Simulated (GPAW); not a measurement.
# Ballistic transport through a Pb chain with one O atom in line, from relaxation to T(E)

How well does a Pb chain with one O atom in line conduct once its atoms have relaxed, and how much do cheaper levels lose?

Calculated with GPAW 26.7.0; GPAW LCAO, PAW setups; relaxation of the junction within the symmetry of its start, lead ends held, in the first sound run; inputs show where later runs differ.

### Step 1. Set-up

The cell holds 13 atoms: 12 Pb and 1 O. Its edges and angles: a = 9.000 Å, b = 9.000 Å, c = 35.820 Å, α = 90.0°, β = 90.0°, γ = 90.0°. Regions: left lead, 6 atoms (6 Pb); channel, 1 atom (1 O); right lead, 6 atoms (6 Pb). Vacuum lies along a and b. The structure is stacked along c, and the current runs across the ab planes.

### Step 2. Relaxing the atoms

Transmission follows bond lengths closely, so the atoms between the held lead ends are relaxed first, within whatever symmetry the start has.

run.py

```python
import json
from ase import Atoms
from ase.constraints import FixAtoms
from ase.optimize import BFGS
from gpaw import GPAW, FermiDirac

device = Atoms(
    ['Pb', 'Pb', 'Pb', 'Pb', 'Pb', 'Pb', 'O', 'Pb', 'Pb', 'Pb', 'Pb', 'Pb', 'Pb'],
    positions=[
        [4.50000, 4.50000, 1.45000],
        [4.50000, 4.50000, 4.35000],
        [4.50000, 4.50000, 7.25000],
        [4.50000, 4.50000, 10.15000],
        [4.50000, 4.50000, 13.05000],
        [4.50000, 4.50000, 15.95000],
        [4.50000, 4.50000, 17.91010],
        [4.50000, 4.50000, 19.87020],
        [4.50000, 4.50000, 22.77020],
        [4.50000, 4.50000, 25.67020],
        [4.50000, 4.50000, 28.57020],
        [4.50000, 4.50000, 31.47020],
        [4.50000, 4.50000, 34.37020]],
    cell=[[9.0, 0.0, 0.0], [0.0, 9.0, 0.0], [0.0, 0.0, 35.8202]],
    pbc=True)

device.set_constraint(FixAtoms([0, 1, 2, 3, 4, 8, 9, 10, 11, 12]))
device.calc = GPAW(mode='lcao', basis='dzp', xc='PBE', h=0.18,
                   kpts={'size': (1, 1, 2), 'gamma': True},
                   symmetry={'tolerance': 1e-3, 'extra_ids': [1, 1, 1, 1, 1, 0, 0, 0, 1, 1, 1, 1, 1]},
                   occupations=FermiDirac(0.1), maxiter=250,
                   mixer=dict(beta=0.1, nmaxold=8, weight=100.0),
                   convergence=dict(density=0.0001), txt='relax.txt')
path = []
opt = BFGS(device, maxstep=0.15)
opt.attach(lambda: path.append((device.get_potential_energy(), device.positions.tolist(), device.get_forces().tolist())))
relaxed = bool(opt.run(fmax=0.05, steps=50))
json.dump(dict(relaxed=relaxed, path=path, positions=device.positions.tolist(), moments=device.get_magnetic_moments().tolist(),
               forces=device.get_forces(apply_constraint=False).tolist()), open('result.json', 'w'))
```

On the command line:

```
OMP_NUM_THREADS=1 OPENBLAS_NUM_THREADS=1 python run.py
```

The program printed:

```text
Step          Energy          fmax
BFGS:    0      -29.566401        3.371552
BFGS:    1      -29.809507        1.737296
BFGS:    2      -29.912063        0.294196
BFGS:    3      -29.915209        0.022192
```

Wall time 5.5 min (1 thread of Intel Xeon Platinum 8259CL at 2.50GHz (Skylake/Cascade Lake), shared host); peak memory 1.6 GiB.

Step by step:

```tsv
step	energy less that of the first step (eV)	largest force (eV/Å)
1	0.0000	3.3716
2	-0.2463	1.7373
3	-0.3524	0.2942
4	-0.3562	0.0222
```

The atoms that moved most (Å):

```tsv
atom	dx	dy	dz	length
Pb8	0.000	0.000	0.110	0.110
Pb6	0.000	0.000	-0.110	0.110
```

Final coordinates:

```cif
data_structure
_symmetry_space_group_name_H-M 'P 1'
_symmetry_Int_Tables_number 1
_cell_length_a 9.0000
_cell_length_b 9.0000
_cell_length_c 35.8202
_cell_angle_alpha 90.000
_cell_angle_beta 90.000
_cell_angle_gamma 90.000
_cell_volume 2901.44
loop_
_atom_site_label
_atom_site_type_symbol
_atom_site_fract_x
_atom_site_fract_y
_atom_site_fract_z
_atom_site_occupancy
Pb1 Pb 0.50000 0.50000 0.04048 1
Pb2 Pb 0.50000 0.50000 0.12144 1
Pb3 Pb 0.50000 0.50000 0.20240 1
Pb4 Pb 0.50000 0.50000 0.28336 1
Pb5 Pb 0.50000 0.50000 0.36432 1
Pb6 Pb 0.50000 0.50000 0.44221 1
O7 O 0.50000 0.50000 0.50000 1
Pb8 Pb 0.50000 0.50000 0.55779 1
Pb9 Pb 0.50000 0.50000 0.63568 1
Pb10 Pb 0.50000 0.50000 0.71664 1
Pb11 Pb 0.50000 0.50000 0.79760 1
Pb12 Pb 0.50000 0.50000 0.87856 1
Pb13 Pb 0.50000 0.50000 0.95952 1
```

The relaxation lowered the energy of the cell by 0.356 eV (energies extrapolated to zero smearing; the optimiser's log prints free energies). The largest force left on a free atom is 0.022 eV/Å.

### Step 3. Double-zeta polarised basis

Localised orbitals split the wire into layers that couple to their neighbours alone, which is what the Green's function method needs; double zeta with polarisation is the usual level for numbers.

This step: GPAW LCAO, PAW setups; Landauer transmission from Green's functions with principal layers (ASE), zero bias (GPAW 26.7.0).

run.py

```python
import json
import numpy as np
from ase import Atoms
from ase.transport.calculators import TransportCalculator
from gpaw import GPAW, FermiDirac
from gpaw.lcao.tools import get_lcao_hamiltonian
from scipy.linalg import eigh

# The junction with lead layers at both ends, along the third cell vector
device = Atoms(
    ['Pb', 'Pb', 'Pb', 'Pb', 'Pb', 'Pb', 'O', 'Pb', 'Pb', 'Pb', 'Pb', 'Pb', 'Pb'],
    positions=[
        [4.50000, 4.50000, 1.45000],
        [4.50000, 4.50000, 4.35000],
        [4.50000, 4.50000, 7.25000],
        [4.50000, 4.50000, 10.15000],
        [4.50000, 4.50000, 13.05000],
        [4.50000, 4.50000, 15.84019],
        [4.50000, 4.50000, 17.91010],
        [4.50000, 4.50000, 19.98001],
        [4.50000, 4.50000, 22.77020],
        [4.50000, 4.50000, 25.67020],
        [4.50000, 4.50000, 28.57020],
        [4.50000, 4.50000, 31.47020],
        [4.50000, 4.50000, 34.37020]],
    cell=[[9.0, 0.0, 0.0], [0.0, 9.0, 0.0], [0.0, 0.0, 35.8202]],
    pbc=True)

# One principal layer of the lead: the first 3 atoms of the device
lead = Atoms(
    ['Pb', 'Pb', 'Pb'],
    positions=[
        [4.50000, 4.50000, 1.45000],
        [4.50000, 4.50000, 4.35000],
        [4.50000, 4.50000, 7.25000]],
    cell=[[9.0, 0.0, 0.0], [0.0, 9.0, 0.0], [0.0, 0.0, 8.7]],
    pbc=True)

settings = dict(mode='lcao', basis='dzp', xc='PBE', h=0.18,
                occupations=FermiDirac(0.1), maxiter=250,
                mixer=dict(beta=0.1, nmaxold=8, weight=100.0),
                convergence=dict(density=0.0001))
energies = np.arange(-2, 2 + 1e-9, 0.025)
eta = 0.0001
n1, n2 = 1, 1
# k and -k transmit alike, so half of the mesh across the current serves
mesh = [(i, j) for i in range(n1) for j in range(n2) if (i, j) <= (-i % n1, -j % n2)]
weights = np.array([1 if (i, j) == (-i % n1, -j % n2) else 2 for i, j in mesh]) / (n1 * n2)


def ground_state(atoms, size, txt):
    atoms.calc = GPAW(kpts={'size': size, 'gamma': True}, symmetry={'tolerance': 1e-3}, txt=txt, **settings)
    atoms.get_potential_energy()
    return atoms.calc.get_fermi_level()


def blocks(atoms, fermi, points, nz, cells):
    """H - E_F S and S between cell 0 and the cells above it, at each point across the current."""
    kz = np.arange(nz) / nz
    calc = atoms.calc.fixed_density(kpts=[(*k, z) for k in points for z in kz], symmetry='off', txt=None)
    H, S = get_lcao_hamiltonian(calc)
    H = (H - fermi * S).reshape(len(H), len(points), nz, *S.shape[1:])
    S = S.reshape(H.shape[1:])
    phases = [np.exp(-2j * np.pi * kz * R) / nz for R in cells]
    return [(np.einsum('skzij,z->ksij', H, p), np.einsum('kzij,z->kij', S, p)) for p in phases]


def pair(a, b):
    return np.block([[a, b], [b.T.conj(), a]])


def count_channels(h, s, cells, nk=240):
    """Half the number of times that the lead's bands cross each energy, unfolded to its shortest repeat."""
    b = len(h) // cells
    bands = []
    for k in (np.arange(nk + 1) + 0.5) / nk:
        hk, sk = h[:b, :b].copy(), s[:b, :b].copy()
        for R in range(1, cells):
            phase, block = np.exp(2j * np.pi * k * R), slice(R * b, (R + 1) * b)
            hk += h[:b, block] * phase + (h[:b, block] * phase).T.conj()
            sk += s[:b, block] * phase + (s[:b, block] * phase).T.conj()
        w, u = eigh(sk)
        x = u[:, w > 1e-5] / w[w > 1e-5]**0.5  # drop near-dependent combinations
        bands.append(np.r_[eigh(x.T.conj() @ hk @ x, eigvals_only=True), [1e9] * (w <= 1e-5).sum()])
    below = np.array(bands)[:, :, None] < energies
    return (below[1:] != below[:-1]).sum((0, 1)) / 2


fermi_lead = ground_state(lead, (1, 1, 13), 'lead.txt')
fermi_device = ground_state(device, (1, 1, 2), 'device.txt')
T, channels, eigen, tail, misfit, shifts = [], [], [], 0.0, 0.0, []
for first in range(0, len(mesh), 657):
    points = [(i / n1, j / n2) for i, j in mesh[first:first + 657]]
    (H0k, S0k), (H1k, S1k), (H2k, _) = blocks(lead, fermi_lead, points, 5, range(3))
    [(Hk, Sk)] = blocks(device, fermi_device, points, 2, [0])
    tail = max(tail, abs(H2k).max())
    for H0, S0, H1, S1, H, S in zip(H0k, S0k, H1k, S1k, Hk, Sk):
        n = len(S0)
        # Shift the lead onto the potential of the device's first layer
        shift = ((H[:, 0, 0] - H0[:, 0, 0]) / S0[0, 0]).real.mean()
        shifts.append(shift)
        misfit = max(misfit, abs(H[:, :n, :n] - H0 - shift * S0).max())
        Tk, Ck, Ek = [], [], []
        for s in range(len(H)):
            t = s % len(H0)  # a lead without moments serves both spins
            h1, s1 = pair(H0[t] + shift * S0, H1[t] + shift * S1), pair(S0, S1)
            leads = dict(h1=h1, s1=s1, energies=energies, eta=eta, eta1=eta, eta2=eta)
            calc = TransportCalculator(h=H[s], s=S, eigenchannels=3, **leads)
            Tk.append(calc.get_transmission())
            Ek.append(np.sort(calc.eigenchannels_ne, axis=0)[::-1])
            Ck.append(count_channels(h1, s1, 6))
        T.append(Tk)
        channels.append(Ck)
        eigen.append(Ek)
T, channels = np.array(T), np.array(channels)
mean, open_channels = np.einsum('kse,k->se', T, weights), np.einsum('kse,k->se', channels, weights)

print(f'basis functions: device {len(S)}, principal layer {n}')
print(f'Fermi level: lead {fermi_lead:.4f} eV, device {fermi_device:.4f} eV; lead shifted by {np.mean(shifts):.4f} eV')
print(f'largest coupling past the next layer {tail:.2e} eV, largest misfit of the first layer {misfit:.3f} eV')
print('  E-E_F (eV)   ' + 'T (one spin)  channels')
for e, t, c in zip(energies, mean.T, open_channels.T):
    print(f'{e:10.3f}  ', *[f'{x:11.4e}' for x in t], *[f'{x:9.4f}' for x in c])

kT = 8.617333e-5 * 300
fine = np.linspace(energies[0], energies[-1], 4001)
both = np.exp(np.interp(fine, energies, np.log(np.maximum(mean.sum(0) * 2 / len(mean), 1e-30))))
fermi = lambda mu: 1 / (1 + np.exp(np.clip((fine - mu) / kT, -200, 200)))
slope = fermi(0) * (1 - fermi(0)) / kT
G = np.trapezoid(both * slope, fine) / 2
seebeck = -np.trapezoid(both * slope * fine, fine) / (2 * G * 300) * 1e6
print(f'conductance at 300 K: {G:.5g} G0 a cell; thermopower {seebeck:.4g} uV/K')
bias = [0.1, 0.2, 0.5, 1.0, 1.5, 2.0]
current = [38.74 * np.trapezoid(both * (fermi(V / 2) - fermi(-V / 2)), fine) for V in bias]
for V, I in zip(bias, current):
    print(f'current from the zero-bias T(E) at {V} V: {I:.5g} uA')
zero = abs(energies).argmin()
json.dump(dict(energies=energies.tolist(), T=mean.tolist(), channels=open_channels.tolist(), G=G, seebeck=seebeck,
               bias=bias, current=current, tail=tail, misfit=misfit, shift=np.mean(shifts), n_device=len(S), n_lead=n,
               fermi=[fermi_lead, fermi_device], energy=device.get_potential_energy(),
               moments=device.get_magnetic_moments().tolist(), mesh=mesh, weights=weights.tolist(),
               T_k=T[:, :, zero].tolist(), eigen=np.array(eigen[0]).tolist()), open('result.json', 'w'))
```

The program printed:

```text
basis functions: device 289, principal layer 69
Fermi level: lead -2.5491 eV, device -2.5075 eV; lead shifted by -0.0023 eV
largest coupling past the next layer 2.76e-08 eV, largest misfit of the first layer 0.022 eV
  E-E_F (eV)   T (one spin)  channels
    -2.000    1.9059e-01    1.0000
    -1.975    1.9887e-01    1.0000
    -1.950    2.0695e-01    1.0000
    -1.925    2.1485e-01    1.0000
    -1.900    2.2256e-01    1.0000
    -1.875    2.3011e-01    1.0000
    -1.850    2.3748e-01    1.0000
    -1.825    2.4470e-01    1.0000
    -1.800    2.5175e-01    1.0000
    -1.775    2.5865e-01    1.0000
    -1.750    2.6541e-01    1.0000
    -1.725    2.7202e-01    1.0000
    -1.700    2.7848e-01    1.0000
    -1.675    2.8482e-01    1.0000
    -1.650    2.9101e-01    1.0000
    -1.625    2.9708e-01    1.0000
[...]
1.825    9.2990e-01    3.0000
     1.850    9.3090e-01    3.0000
     1.875    9.3198e-01    3.0000
     1.900    9.3313e-01    3.0000
     1.925    9.3431e-01    3.0000
     1.950    9.3553e-01    3.0000
     1.975    9.3676e-01    3.0000
     2.000    9.3798e-01    3.0000
conductance at 300 K: 1.4666 G0 a cell; thermopower 2.478 uV/K
current from the zero-bias T(E) at 0.1 V: 11.35 uA
current from the zero-bias T(E) at 0.2 V: 22.622 uA
current from the zero-bias T(E) at 0.5 V: 55.3 uA
current from the zero-bias T(E) at 1.0 V: 104.11 uA
current from the zero-bias T(E) at 1.5 V: 141.51 uA
current from the zero-bias T(E) at 2.0 V: 169.38 uA
```

Elapsed: 2.6 min, on 1 thread; peak memory 1.7 GiB.

Numbers from this step:

```
conductance                                             : 1.467 G₀
thermopower                                             : 2.478 μV/K
largest coupling past the next principal layer          : 2.76e-8 eV
largest misfit of the first principal layer             : 0.02225 eV
shift that aligns the lead                              : -0.002313 eV
basis functions of the junction                         : 289
basis functions of a principal layer                    : 69
transmission at the Fermi level (one spin)              : 1.471
open channels of the lead at the Fermi level (one spin) : 3
```

One spin. The transmission, zone mean by energy, zero at the Fermi level:

energy (eV), transmission, zone mean and a bar from the least value:
```
   -2.000       0.19 
   -1.900       0.22 #
   -1.800       0.25 #
   -1.700       0.28 ##
   -1.600       0.30 ###
   -1.500       0.33 ###
   -1.400       0.35 ####
   -1.300       0.37 ####
   -1.200       0.38 ####
   -1.100       0.40 #####
   -1.000       0.41 #####
   -0.900       0.43 #####
   -0.800       0.44 ######
   -0.700       0.45 ######
   -0.600       1.04 ####################
   -0.500       1.23 ########################
   -0.400       1.31 ##########################
   -0.300       1.40 ############################
   -0.200       1.47 #############################
   -0.100       1.50 ##############################
    0.000       1.47 #############################
    0.100       1.40 ############################
    0.200       1.32 ##########################
    0.300       1.23 ########################
    0.400       1.17 ######################
    0.500       1.11 #####################
    0.600       1.07 ####################
    0.700       1.04 ####################
    0.800       1.02 ###################
    0.900       1.00 ###################
    1.000       0.98 ##################
    1.100       0.97 ##################
    1.200       0.95 #################
    1.300       0.94 #################
    1.400       0.93 #################
    1.500       0.93 #################
    1.600       0.93 #################
    1.700       0.93 #################
    1.800       0.93 #################
    1.900       0.93 #################
    2.000       0.94 #################
```

Crossings of the lead's bands, unfolded to its shortest repeat. Table of open channels, zone mean by energy, zero at the Fermi level:

```tsv
energy (eV)	open channels, zone mean
-2.000	1
-1.900	1
-1.800	1
-1.700	1
-1.600	1
-1.500	1
-1.400	1
-1.300	1
-1.200	1
-1.100	1
-1.000	1
-0.900	1
-0.800	1
-0.700	1
-0.600	3
-0.500	3
-0.400	3
-0.300	3
-0.200	3
-0.100	3
0.000	3
0.100	3
0.200	3
0.300	3
0.400	3
0.500	3
0.600	3
0.700	3
0.800	3
0.900	3
1.000	3
1.100	3
1.200	3
1.300	3
1.400	3
1.500	3
1.600	3
1.700	3
1.800	3
1.900	3
2.000	3
```

Not self-consistent under bias; the bias window is split evenly. Table of current through one cell, from the zero-bias transmission by bias:

```tsv
bias (V)	current through one cell, from the zero-bias transmission (μA)
0.100	11.3
0.200	22.6
0.500	55.3
1.000	104
1.500	142
2.000	169
```

Table of transmission of the three most open eigenchannels by energy, zero at the Fermi level:

```tsv
energy (eV)	channel 1	channel 2 = channel 3
-2.000	0.191	0
-1.900	0.223	0
-1.800	0.252	0
-1.700	0.278	0
-1.600	0.303	0
-1.500	0.326	0
-1.400	0.346	0
-1.300	0.365	0
-1.200	0.383	0
-1.100	0.399	0
-1.000	0.414	0
-0.900	0.428	0
-0.800	0.441	1.4e-12
-0.700	0.452	1.5e-6
-0.600	0.463	0.290
-0.500	0.473	0.377
-0.400	0.482	0.414
-0.300	0.491	0.454
-0.200	0.499	0.487
-0.100	0.506	0.497
0.000	0.513	0.479
0.100	0.520	0.441
0.200	0.526	0.395
0.300	0.531	0.352
0.400	0.537	0.315
0.500	0.542	0.286
0.600	0.547	0.264
0.700	0.551	0.247
0.800	0.555	0.233
0.900	0.559	0.221
1.000	0.563	0.210
1.100	0.566	0.200
1.200	0.569	0.192
1.300	0.573	0.185
1.400	0.575	0.179
1.500	0.578	0.175
1.600	0.580	0.173
1.700	0.583	0.172
1.800	0.585	0.172
1.900	0.586	0.173
2.000	0.588	0.175
```

Couplings past the next layer reach 2.8e-8 eV, small enough to drop; the matrix elements of the cell's first layer differ from the bulk lead's by up to 0.022 eV. That layer keeps its own values in the calculation, and only beyond it is the lead taken as perfect. The Fermi levels of lead and junction count from different zeros of potential, one for each periodic cell; with both set to zero, the small remaining shift is what aligns them. Without spin-orbit coupling, which is large for these atoms, channel counts and T are those of the scalar-relativistic bands. By hand: G = 1.467 × 77.48 μS = 114 μS, a resistance of 8.80 kΩ; at 0.1 V a linear junction would pass 11.4 μA, and the integral over the bias window gives 11.3 μA. Mott's formula, S = -(π²/3)(k_B²T/e) d ln T/dE, has the prefactor 7.33 μV/K·eV at 300 K; T = 1.483 at -0.025 eV and 1.457 at 0.025 eV give a slope of -0.360 per eV and S = 2.64 μV/K, beside 2.48 μV/K from the thermal integral, which interpolates the same grid.

(Part 1 of 3 ends here.)

[Logs are printed without paths, hosts, clocks, repeated set-up lines and the standing remarks that a program may print on its own settings, such as how far it seeks lower states.]

[Hosts, paths, dates, database ids (printed as entryN), source tags and the programs' standing remarks are cut or masked in the printed files.]
